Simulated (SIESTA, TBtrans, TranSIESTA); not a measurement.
# Sc chain with one bond drawn out by 0.3 Å: electron transport, first of a series, part 2 of 2

How does the conductance change along a series of junctions, the first being Sc chain with one bond drawn out by 0.3 Å? The current runs along the third cell vector; the first and last atoms are layers of the leads.

SIESTA 5.4.2, TranSIESTA 5.4.2 and TBtrans 5.4.2; PBEsol, numerical atomic orbitals (DZP), PseudoDojo norm-conserving files converted to PSML; Green functions with half-infinite leads (the session's first sound run).

So far, transmission at the Fermi level: step 4 (transmission at zero bias, case stretch 0.3 Å) 3.25; step 6 (bias 0.5 V) 1.71; step 8 (another cell, case stretch 0.7 Å) 1.91.

## Step 9: Self-consistent junction under bias, case stretch 0.7 Å, bias 0.5 V

This step: PBEsol, numerical atomic orbitals (DZP), PseudoDojo norm-conserving files converted to PSML; open system by non-equilibrium Green functions (TranSIESTA 5.4.2).

At this level the bias starts from its own zero-bias density: 0.5 V.

Contents of DEV.fdf:

```
SystemLabel DEV
NumberOfAtoms 10
NumberOfSpecies 1
%block ChemicalSpeciesLabel
  1 21 Sc
%endblock ChemicalSpeciesLabel
LatticeConstant 1.0 Ang
%block LatticeVectors
  9.000000 0.000000 0.000000
  0.000000 9.000000 0.000000
  0.000000 0.000000 28.700000
%endblock LatticeVectors
AtomicCoordinatesFormat Ang
%block AtomicCoordinatesAndAtomicSpecies
  4.500000 4.500000 1.400000 1
  4.500000 4.500000 4.200000 1
  4.500000 4.500000 7.000000 1
  4.500000 4.500000 9.800000 1
  4.500000 4.500000 12.600000 1
  4.500000 4.500000 16.100000 1
  4.500000 4.500000 18.900000 1
  4.500000 4.500000 21.700000 1
  4.500000 4.500000 24.500000 1
  4.500000 4.500000 27.300000 1
%endblock AtomicCoordinatesAndAtomicSpecies
XC.Functional GGA
XC.Authors PBEsol
PAO.BasisSize DZP
PAO.EnergyShift 0.01 Ry
PAO.SplitNorm 0.15
Mesh.Cutoff 300 Ry
ElectronicTemperature 300 K
Spin non-polarized
MaxSCFIterations 120
SCF.MustConverge true
SCF.DM.Tolerance 0.002
SCF.H.Tolerance 0.03 eV
TS.SCF.DM.Tolerance 0.0001
TS.SCF.H.Tolerance 3.675e-04 Ry
SCF.Mixer.Method Pulay
SCF.Mixer.Weight 0.1
SCF.Mixer.History 4
WriteMullikenPop 1
%block kgrid.MonkhorstPack
  1 0 0 0.0
  0 1 0 0.0
  0 0 6 0.0
%endblock kgrid.MonkhorstPack
%block TS.Elecs
  Left
  Right
%endblock TS.Elecs
%block TS.Elec.Left
  HS ELEC.TSHS
  DM-init bulk
  chemical-potential Left
  semi-inf-direction -A3
  electrode-position 1
  bulk true
  Eta 0.0001 eV
  Out-of-core true
  tbt.Out-of-core false
%endblock TS.Elec.Left
%block TS.Elec.Right
  HS ELEC.TSHS
  DM-init bulk
  chemical-potential Right
  semi-inf-direction +A3
  electrode-position end -1
  bulk true
  Eta 0.0001 eV
  Out-of-core true
  tbt.Out-of-core false
%endblock TS.Elec.Right
%block TS.ChemPots
  Left
  Right
%endblock TS.ChemPots
%block TS.ChemPot.Left
  mu V/2
  contour.eq
    begin
      C-Left
      T-Left
    end
%endblock TS.ChemPot.Left
%block TS.Contour.C-Left
  part circle
  from -70.0 eV + V/2 to -10 kT + V/2
  points 40
  method g-legendre
%endblock TS.Contour.C-Left
%block TS.Contour.T-Left
  part tail
  from prev to inf
  points 10
  method g-fermi
%endblock TS.Contour.T-Left
%block TS.ChemPot.Right
  mu -V/2
  contour.eq
    begin
      C-Right
      T-Right
    end
%endblock TS.ChemPot.Right
%block TS.Contour.C-Right
  part circle
  from -70.0 eV - V/2 to -10 kT - V/2
  points 40
  method g-legendre
%endblock TS.Contour.C-Right
%block TS.Contour.T-Right
  part tail
  from prev to inf
  points 10
  method g-fermi
%endblock TS.Contour.T-Right
TS.Elecs.Neglect.Principal true
TS.Contours.Eq.Pole 2.5 eV
%block TS.Contours.nEq
  neq
%endblock TS.Contours.nEq
%block TS.Contour.nEq.neq
  part line
  from -|V|/2 - 5 kT to |V|/2 + 5 kT
  delta 0.02 eV
  method mid-rule
%endblock TS.Contour.nEq.neq
SaveElectrostaticPotential true
DM.UseSaveDM true
SolutionMethod transiesta
TS.Voltage 0.5 eV
TS.SCF.dQ.Converge false
TS.Contours.nEq.Eta 0.005 eV
```

Run with:

```bash
$ OMP_NUM_THREADS=1 mpirun -n 4 siesta DEV.fdf > s1.scf0.5.out
```

Elapsed: 46 s, on 4 MPI ranks of Arm Neoverse V2, shared host; peak memory 1.1 GiB.

The open region is not held to a fixed charge; it ends 0.0039 electron under neutrality, which is small. Over a third of the bias falls in the electrode layers or within 2 Å of them; a longer scattering region was not tried.

## Step 10: Transmission and current under bias, case stretch 0.7 Å, bias 0.5 V

This step: PBEsol, numerical atomic orbitals (DZP), PseudoDojo norm-conserving files converted to PSML; open system by non-equilibrium Green functions (TBtrans 5.4.2).

Contents of TBT.fdf:

```
TS.Voltage 0.5 eV
%block TBT.k
  1 0 0 0.0
  0 1 0 0.0
  0 0 1 0.0
%endblock TBT.k
%block TBT.Contour.line
  from -2.0125 eV to 2.0125 eV
  delta 0.025 eV
  method mid-rule
%endblock TBT.Contour.line
TBT.T.Bulk true
TBT.DOS.Gf true
TBT.T.Eig 3
TBT.Elecs.Eta 0.0001 eV
TBT.DOS.A true
TBT.Current.Orb true
%include DEV.fdf
```

Run with:

```bash
$ OMP_NUM_THREADS=1 mpirun -n 4 tbtrans TBT.fdf > s1.tbt0.5.out
```

Wall time 1.4 s (4 MPI ranks); peak memory 0.19 GiB.

The current is 44.0 μA for both spins, so I/V is 1.14 G0. TBtrans prints one spin, half of that. By hand: Landauer's sum over the window from -0.25 to 0.25 eV: T at five even points is 0.998, 0.989, 1.14, 1.19, 1.63, Simpson's rule gives a mean of 1.13, and I ≈ 77.48 µS × 1.13 × 0.5 V = 43.9 μA, with sharp Fermi edges.

## Step 11: Transmission at zero bias, case stretch 1.2 Å

Changed here: stretch 1.2 Å. The self-consistent run for this step, of the same form as before, is left out; it ended after 34 cycles with 0.011 electron out of balance.

TBT.fdf: that of step 10 with these lines changed.

```diff
@@ -1,2 +1,2 @@
-TS.Voltage 0.5 eV
+TS.Voltage 0 eV
 %block TBT.k
```

Run with:

```bash
$ OMP_NUM_THREADS=1 mpirun -n 4 tbtrans TBT.fdf > s2.tbt0.out
```

Run time: 1.4 s. Hardware: 4 MPI ranks; peak memory 0.2 GiB.

The conductance is 0.983 G0, 0.31 times that of the case stretch 0.3 Å. The largest eigenchannels at the Fermi level pass 0.86, 0.038 and 0.038.

## Step 12: Self-consistent junction under bias, case stretch 1.2 Å, bias 0.5 V

This step: PBEsol, numerical atomic orbitals (DZP), PseudoDojo norm-conserving files converted to PSML; open system by non-equilibrium Green functions (TranSIESTA 5.4.2).

DEV.fdf: that of step 9 with these lines changed.

```diff
@@ -10,3 +10,3 @@
   0.000000 9.000000 0.000000
-  0.000000 0.000000 28.700000
+  0.000000 0.000000 29.200000
 %endblock LatticeVectors
@@ -19,7 +19,7 @@
   4.500000 4.500000 12.600000 1
-  4.500000 4.500000 16.100000 1
-  4.500000 4.500000 18.900000 1
-  4.500000 4.500000 21.700000 1
-  4.500000 4.500000 24.500000 1
-  4.500000 4.500000 27.300000 1
+  4.500000 4.500000 16.600000 1
+  4.500000 4.500000 19.400000 1
+  4.500000 4.500000 22.200000 1
+  4.500000 4.500000 25.000000 1
+  4.500000 4.500000 27.800000 1
 %endblock AtomicCoordinatesAndAtomicSpecies
```

Run with:

```bash
$ OMP_NUM_THREADS=1 mpirun -n 4 siesta DEV.fdf > s2.scf0.5.out
```

Wall time 24 s (4 MPI ranks); peak memory 1.1 GiB.

The open region is not held to a fixed charge; it ends 0.011 electron under neutrality, which is small.

## Step 13: Transmission and current under bias, case stretch 1.2 Å, bias 0.5 V

This step: PBEsol, numerical atomic orbitals (DZP), PseudoDojo norm-conserving files converted to PSML; open system by non-equilibrium Green functions (TBtrans 5.4.2).

TBT.fdf: that of step 11 with these lines changed.

```diff
@@ -1,2 +1,2 @@
-TS.Voltage 0 eV
+TS.Voltage 0.5 eV
 %block TBT.k
```

Run with:

```bash
$ OMP_NUM_THREADS=1 mpirun -n 4 tbtrans TBT.fdf > s2.tbt0.5.out
```

The job ended after 1.4 s (4 MPI ranks; peak memory 0.2 GiB).

The current is 36.9 μA for both spins, so I/V is 0.952 G0. TBtrans prints one spin, half of that. By hand: Landauer's sum over the window from -0.25 to 0.25 eV: T at five even points is 0.854, 0.876, 0.954, 1.03, 1.07, Simpson's rule gives a mean of 0.954, and I ≈ 77.48 µS × 0.954 × 0.5 V = 36.9 μA, with sharp Fermi edges.

## Step 14: Transmission at zero bias, case stretch 1.8 Å

Changed here: stretch 1.8 Å. The self-consistent run for this step, of the same form as before, is left out; it ended after 38 cycles with 0.0047 electron out of balance.

TBT.fdf: that of step 13 with these lines changed.

```diff
@@ -1,2 +1,2 @@
-TS.Voltage 0.5 eV
+TS.Voltage 0 eV
 %block TBT.k
```

Run with:

```bash
$ OMP_NUM_THREADS=1 mpirun -n 4 tbtrans TBT.fdf > s3.tbt0.out
```

It took 1.4 s on 4 MPI ranks; peak memory 0.2 GiB.

The conductance is 0.615 G0, 0.20 times that of the case stretch 0.3 Å. At the Fermi level one eigenchannel carries it, with T = 0.58.

## Step 15: Self-consistent junction under bias, case stretch 1.8 Å, bias 0.5 V

This step: PBEsol, numerical atomic orbitals (DZP), PseudoDojo norm-conserving files converted to PSML; open system by non-equilibrium Green functions (TranSIESTA 5.4.2).

DEV.fdf: that of step 12 with these lines changed.

```diff
@@ -10,3 +10,3 @@
   0.000000 9.000000 0.000000
-  0.000000 0.000000 29.200000
+  0.000000 0.000000 29.800000
 %endblock LatticeVectors
@@ -19,7 +19,7 @@
   4.500000 4.500000 12.600000 1
-  4.500000 4.500000 16.600000 1
-  4.500000 4.500000 19.400000 1
-  4.500000 4.500000 22.200000 1
-  4.500000 4.500000 25.000000 1
-  4.500000 4.500000 27.800000 1
+  4.500000 4.500000 17.200000 1
+  4.500000 4.500000 20.000000 1
+  4.500000 4.500000 22.800000 1
+  4.500000 4.500000 25.600000 1
+  4.500000 4.500000 28.400000 1
 %endblock AtomicCoordinatesAndAtomicSpecies
```

Run with:

```bash
$ OMP_NUM_THREADS=1 mpirun -n 4 siesta DEV.fdf > s3.scf0.5.out
```

Elapsed: 39 s, on 4 MPI ranks; peak memory 1.1 GiB.

The open region is not held to a fixed charge; it ends 0.0046 electron under neutrality, which is small.

## Step 16: Transmission and current under bias, case stretch 1.8 Å, bias 0.5 V

This step: PBEsol, numerical atomic orbitals (DZP), PseudoDojo norm-conserving files converted to PSML; open system by non-equilibrium Green functions (TBtrans 5.4.2).

TBT.fdf: that of step 14 with these lines changed.

```diff
@@ -1,2 +1,2 @@
-TS.Voltage 0 eV
+TS.Voltage 0.5 eV
 %block TBT.k
```

Run with:

```bash
$ OMP_NUM_THREADS=1 mpirun -n 4 tbtrans TBT.fdf > s3.tbt0.5.out
```

It took 1.4 s on 4 MPI ranks; peak memory 0.21 GiB.

The current is 28.4 μA for both spins, so I/V is 0.733 G0. TBtrans prints one spin, half of that. By hand: Landauer's sum over the window from -0.25 to 0.25 eV: T at five even points is 0.599, 0.642, 0.752, 0.819, 0.832, Simpson's rule gives a mean of 0.732, and I ≈ 77.48 µS × 0.732 × 0.5 V = 28.3 μA, with sharp Fermi edges.

## Step 17: T(E) at 0 V, case stretch 2.5 Å

Changed here: stretch 2.5 Å. The self-consistent run for this step, of the same form as before, is left out; it ended after 42 cycles with 0.0018 electron out of balance.

TBT.fdf: that of step 16 with these lines changed.

```diff
@@ -1,2 +1,2 @@
-TS.Voltage 0.5 eV
+TS.Voltage 0 eV
 %block TBT.k
```

Run with:

```bash
$ OMP_NUM_THREADS=1 mpirun -n 4 tbtrans TBT.fdf > s4.tbt0.out
```

Wall time 1.4 s (4 MPI ranks); peak memory 0.21 GiB.

The conductance is 0.301 G0, 0.096 times that of the case stretch 0.3 Å. The largest eigenchannels at the Fermi level pass 0.27, 0.0054 and 0.0032.

## Step 18: Self-consistent junction under bias, case stretch 2.5 Å, bias 0.5 V

This step: PBEsol, numerical atomic orbitals (DZP), PseudoDojo norm-conserving files converted to PSML; open system by non-equilibrium Green functions (TranSIESTA 5.4.2).

DEV.fdf: that of step 15 with these lines changed.

```diff
@@ -10,3 +10,3 @@
   0.000000 9.000000 0.000000
-  0.000000 0.000000 29.800000
+  0.000000 0.000000 30.500000
 %endblock LatticeVectors
@@ -19,7 +19,7 @@
   4.500000 4.500000 12.600000 1
-  4.500000 4.500000 17.200000 1
-  4.500000 4.500000 20.000000 1
-  4.500000 4.500000 22.800000 1
-  4.500000 4.500000 25.600000 1
-  4.500000 4.500000 28.400000 1
+  4.500000 4.500000 17.900000 1
+  4.500000 4.500000 20.700000 1
+  4.500000 4.500000 23.500000 1
+  4.500000 4.500000 26.300000 1
+  4.500000 4.500000 29.100000 1
 %endblock AtomicCoordinatesAndAtomicSpecies
@@ -46,3 +46,3 @@
   0 1 0 0.0
-  0 0 6 0.0
+  0 0 5 0.0
 %endblock kgrid.MonkhorstPack
```

Run with:

```bash
$ OMP_NUM_THREADS=1 mpirun -n 4 siesta DEV.fdf > s4.scf0.5.out
```

Elapsed: 34 s, on 4 MPI ranks; peak memory 1.1 GiB.

The open region is not held to a fixed charge; it ends 0.0021 electron over neutrality, which is small.

## Step 19: Transmission and current under bias, case stretch 2.5 Å, bias 0.5 V

This step: PBEsol, numerical atomic orbitals (DZP), PseudoDojo norm-conserving files converted to PSML; open system by non-equilibrium Green functions (TBtrans 5.4.2).

TBT.fdf: that of step 17 with these lines changed.

```diff
@@ -1,2 +1,2 @@
-TS.Voltage 0 eV
+TS.Voltage 0.5 eV
 %block TBT.k
```

Run with:

```bash
$ OMP_NUM_THREADS=1 mpirun -n 4 tbtrans TBT.fdf > s4.tbt0.5.out
```

The job ended after 1.4 s (4 MPI ranks; peak memory 0.21 GiB).

The current is 15.4 μA for both spins, so I/V is 0.398 G0. TBtrans prints one spin, half of that. By hand: Landauer's sum over the window from -0.25 to 0.25 eV: T at five even points is 0.291, 0.311, 0.401, 0.479, 0.502, Simpson's rule gives a mean of 0.396, and I ≈ 77.48 µS × 0.396 × 0.5 V = 15.3 μA, with sharp Fermi edges.

## Step 20: Transmission at zero bias, box 9 × 9 × 31.2 Å, case stretch 3.2 Å

Changed here: stretch 3.2 Å. The self-consistent run for this step, of the same form as before, is left out; it ended after 41 cycles with 0.0015 electron out of balance.

TBT.fdf: that of step 19 with these lines changed.

```diff
@@ -1,2 +1,2 @@
-TS.Voltage 0.5 eV
+TS.Voltage 0 eV
 %block TBT.k
```

Run with:

```bash
$ OMP_NUM_THREADS=1 mpirun -n 4 tbtrans TBT.fdf > s5.tbt0.out
```

The job ended after 1.4 s (4 MPI ranks; peak memory 0.22 GiB).

The conductance is 0.108 G0, 0.034 times that of the case stretch 0.3 Å. At the Fermi level one eigenchannel carries it, with T = 0.11. The thermopower is positive, since T(E) falls through the Fermi level.

## Step 21: The series together

Results by setting:

| case | conductance (G₀) | thermopower (μV/K) |
| --- | --- | --- |
| stretch 0.3 Å | 3.146 | -14.16 |
| stretch 0.7 Å | 1.941 | -12.04 |
| stretch 1.2 Å | 0.9830 | -9.619 |
| stretch 1.8 Å | 0.6145 | -3.604 |
| stretch 2.5 Å | 0.3005 | 1.023 |
| stretch 3.2 Å | 0.1076 | 9.426 |

The runs together. Table of transmission by energy, zero at the Fermi level:

| energy (eV) | stretch 0.3 Å | stretch 0.7 Å | stretch 1.2 Å | stretch 1.8 Å | stretch 2.5 Å | stretch 3.2 Å |
| --- | --- | --- | --- | --- | --- | --- |
| -2.000 | 0.995 | 1.000 | 0.832 | 0.358 | 0.103 | 0.0237 |
| -1.800 | 0.996 | 1.000 | 0.894 | 0.469 | 0.151 | 0.0363 |
| -1.600 | 0.997 | 1.000 | 0.920 | 0.546 | 0.194 | 0.0486 |
| -1.400 | 0.998 | 1.000 | 0.926 | 0.590 | 0.227 | 0.0593 |
| -1.200 | 0.999 | 0.999 | 0.924 | 0.613 | 0.251 | 0.0683 |
| -1.000 | 1.000 | 0.996 | 0.916 | 0.623 | 0.268 | 0.0761 |
| -0.800 | 1.000 | 0.993 | 0.907 | 0.629 | 0.282 | 0.0838 |
| -0.600 | 1.000 | 0.988 | 0.899 | 0.635 | 0.296 | 0.0920 |
| -0.400 | 0.999 | 0.984 | 0.892 | 0.642 | 0.311 | 0.101 |
| -0.200 | 2.48 | 1.28 | 0.891 | 0.664 | 0.336 | 0.112 |
| 0.000 | 3.25 | 1.91 | 0.949 | 0.583 | 0.282 | 0.107 |
| 0.075 | 3.55 | 2.23 | 1.14 | 0.676 | 0.316 | 0.0962 |
| 0.100 | 3.55 | 2.23 | 1.19 | 0.728 | 0.338 | 0.0974 |
| 0.150 | 3.52 | 2.19 | 1.23 | 0.836 | 0.395 | 0.106 |
| 0.200 | 3.48 | 2.12 | 1.21 | 0.916 | 0.467 | 0.121 |
| 0.400 | 3.33 | 1.85 | 1.11 | 1.00 | 0.721 | 0.223 |
| 0.525 | 3.30 | 1.73 | 1.07 | 1.01 | 0.806 | 0.290 |
| 0.600 | 3.29 | 1.65 | 1.05 | 1.01 | 0.841 | 0.327 |
| 0.775 | 3.74 | 1.16 | 0.967 | 0.999 | 0.896 | 0.402 |
| 0.800 | 3.65 | 1.15 | 0.964 | 0.998 | 0.902 | 0.412 |
| 1.000 | 1.99 | 1.07 | 0.940 | 0.989 | 0.937 | 0.476 |
| 1.200 | 1.71 | 1.02 | 0.924 | 0.983 | 0.952 | 0.513 |
| 1.400 | 1.59 | 0.996 | 0.928 | 0.987 | 0.943 | 0.503 |
| 1.600 | 1.33 | 1.00 | 0.991 | 0.991 | 0.789 | 0.335 |
| 1.800 | 0.938 | 0.872 | 0.904 | 0.950 | 0.815 | 0.223 |
| 1.825 | 0.940 | 0.906 | 0.971 | 1.000 | 0.956 | 0.299 |
| 1.850 | 0.945 | 0.946 | 1.000 | 0.948 | 0.995 | 0.413 |
| 2.000 | 0.990 | 0.207 | 0.0977 | 0.0812 | 0.108 | 0.340 |

## Step 22: Self-consistent junction under bias, box 9 × 9 × 31.2 Å, case stretch 3.2 Å, bias 0.5 V

This step: PBEsol, numerical atomic orbitals (DZP), PseudoDojo norm-conserving files converted to PSML; open system by non-equilibrium Green functions (TranSIESTA 5.4.2).

DEV.fdf: that of step 18 with these lines changed.

```diff
@@ -10,3 +10,3 @@
   0.000000 9.000000 0.000000
-  0.000000 0.000000 30.500000
+  0.000000 0.000000 31.200000
 %endblock LatticeVectors
@@ -19,7 +19,7 @@
   4.500000 4.500000 12.600000 1
-  4.500000 4.500000 17.900000 1
-  4.500000 4.500000 20.700000 1
-  4.500000 4.500000 23.500000 1
-  4.500000 4.500000 26.300000 1
-  4.500000 4.500000 29.100000 1
+  4.500000 4.500000 18.600000 1
+  4.500000 4.500000 21.400000 1
+  4.500000 4.500000 24.200000 1
+  4.500000 4.500000 27.000000 1
+  4.500000 4.500000 29.800000 1
 %endblock AtomicCoordinatesAndAtomicSpecies
```

Run with:

```bash
$ OMP_NUM_THREADS=1 mpirun -n 4 siesta DEV.fdf > s5.scf0.5.out
```

Wall time 48 s (4 MPI ranks); peak memory 1.1 GiB.

The open region is not held to a fixed charge; it ends 0.0015 electron over neutrality, which is small.

## Step 23: Transmission and current under bias, box 9 × 9 × 31.2 Å, case stretch 3.2 Å, bias 0.5 V

This step: PBEsol, numerical atomic orbitals (DZP), PseudoDojo norm-conserving files converted to PSML; open system by non-equilibrium Green functions (TBtrans 5.4.2).

TBT.fdf: that of step 20 with these lines changed.

```diff
@@ -1,2 +1,2 @@
-TS.Voltage 0 eV
+TS.Voltage 0.5 eV
 %block TBT.k
```

Run with:

```bash
$ OMP_NUM_THREADS=1 mpirun -n 4 tbtrans TBT.fdf > s5.tbt0.5.out
```

Run time: 1.4 s. Hardware: 4 MPI ranks; peak memory 0.22 GiB.

The current is 4.99 μA for both spins, so I/V is 0.129 G0. TBtrans prints one spin, half of that. By hand: Landauer's sum over the window from -0.25 to 0.25 eV: T at five even points is 0.105, 0.0979, 0.121, 0.155, 0.179, Simpson's rule gives a mean of 0.128, and I ≈ 77.48 µS × 0.128 × 0.5 V = 4.96 μA, with sharp Fermi edges.

## Step 24: Trend over the series

This step: conductance over a series of junctions (SIESTA post-processed).

The members are gathered to read the trend.

Table of conductance by stretch:

| stretch (Å) | conductance (G0 = 2e²/h, a cell) |
| --- | --- |
| 0.30 | 3.15 |
| 0.70 | 1.94 |
| 1.20 | 0.983 |
| 1.80 | 0.615 |
| 2.50 | 0.301 |
| 3.20 | 0.108 |

Table of thermopower by stretch:

| stretch (Å) | thermopower (μV/K) |
| --- | --- |
| 0.30 | -14.2 |
| 0.70 | -12.0 |
| 1.20 | -9.62 |
| 1.80 | -3.60 |
| 2.50 | 1.02 |
| 3.20 | 9.43 |

## Step 25: What came out

- conductance, stretch 0.3 Å: 3.15 G₀
- conductance, stretch 3.2 Å: 0.108 G₀

**Reading.** The conductance goes from 3.15 to 0.108 G0 as the stretch goes from 0.3 to 3.2 Å, falling at every step. In the case stretch 0.3 Å the junction passes 87 % of what the lead's channels allow, close to ballistic. The geometry stands as built, unrelaxed. No spin polarisation was allowed, although thin structures of Sc can carry moments. A band edge of the lead lies within 0.04 eV of the Fermi level in the cases stretch 0.3 Å, stretch 0.7 Å, stretch 1.2 Å, stretch 1.8 Å and stretch 2.5 Å, so small shifts move those values. The leads are evenly spaced chains of single atoms, an idealisation: real ones can dimerise or buckle, and some carry moments. Of the session's 35 records, 13 are not shown: repeated electrode runs and relaxations, cycles of the same form as earlier ones, some side tests of settings, or summaries that rest on unsound runs.

[Logs are printed without paths, hosts, clocks, repeated set-up lines and the standing remarks that a program may print on its own settings, such as how far it seeks lower states.]

[Hosts, paths, dates, database ids (printed as entryN), source tags and the programs' standing remarks are cut or masked in the printed files.]
